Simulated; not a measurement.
### Li5Sc (built on the sites of a database entry of YCu5): phonons and vibrational spectra

The structure is hexagonal, space group P6/mmm (No. 191). The conventional cell has a = 5.459 Å, b = 5.459 Å, c = 4.405 Å, α = 90.00°, β = 90.00°, γ = 120.00°. Nearest to Sc lie 18 Li at 3.15 to 3.51 Å. Nearest to Li lie 8 Li at 2.71 to 2.73 Å and 4 Sc at 3.51 Å. Nearest to Li lie 9 Li at 2.71 to 3.15 Å and 3 Sc at 3.15 Å. Farther neighbours are not listed.

```yaml
method: DFT LDA, scalar-relativistic, plane waves, norm-conserving pseudopotentials
program: unnamed code
settings_of_one_run: cutoff 1061.24 eV, 6×6×8 k-mesh, 2×2×2 q-mesh, Methfessel-Paxton occupations, smearing width 0.15 eV
cost: 5 runs, 5.2 min in all on 8 threads of Arm Neoverse V2, shared host (the runs of this entry)
notes: The structure was built from a prototype and need not be the compound’s stable phase. The program’s warnings: phonon interpolation lacks quadrupole term and vibrations at or below zero. With no gap, or one that is small against the smearing, the frequencies hang on the k mesh and the smearing, most of all near Kohn anomalies. The starting cell was built on a prototype and not taken from a measurement, so the phase need not exist. The q mesh stands for a supercell only 8.8 Å across, so branches between the solved wavevectors are rough. These are harmonic frequencies at zero temperature: anharmonic shifts, linewidths and thermal expansion are left out.
space_group_after_relaxation_within_0p01_a: P6/mmm
volume_per_atom: 18.9 Å³
electronic_character: no gap on this mesh
highest_optical_mode_at_the_zone_centre_no_lo_to_term: 470 cm⁻¹
lowest_optical_zone_centre_mode: -168 cm⁻¹
lowest_mode_on_the_q_mesh_acoustic_modes_at_gamma_apart: -192 cm⁻¹
highest_frequency_on_the_path_or_at_a_solved_wavevector: 513 cm⁻¹
imaginary_modes_on_the_2x2x2_q_mesh: yes
```

Modes are clearly imaginary (beyond 10i cm⁻¹) at 4 of the 4 irreducible wavevectors, most at q = (0, 0, -0.5) (192.4i cm⁻¹), so this structure is not a minimum of the energy. The optical modes at Γ span -168 to 470 cm⁻¹ (negative means imaginary).

[Logs are printed without paths, hosts, clocks, repeated set-up lines and the standing remarks that a program may print on its own settings, such as how far it seeks lower states.]

[Hosts, paths, dates, database ids (printed as entryN), source tags and the programs' standing remarks are cut or masked in the printed files.]
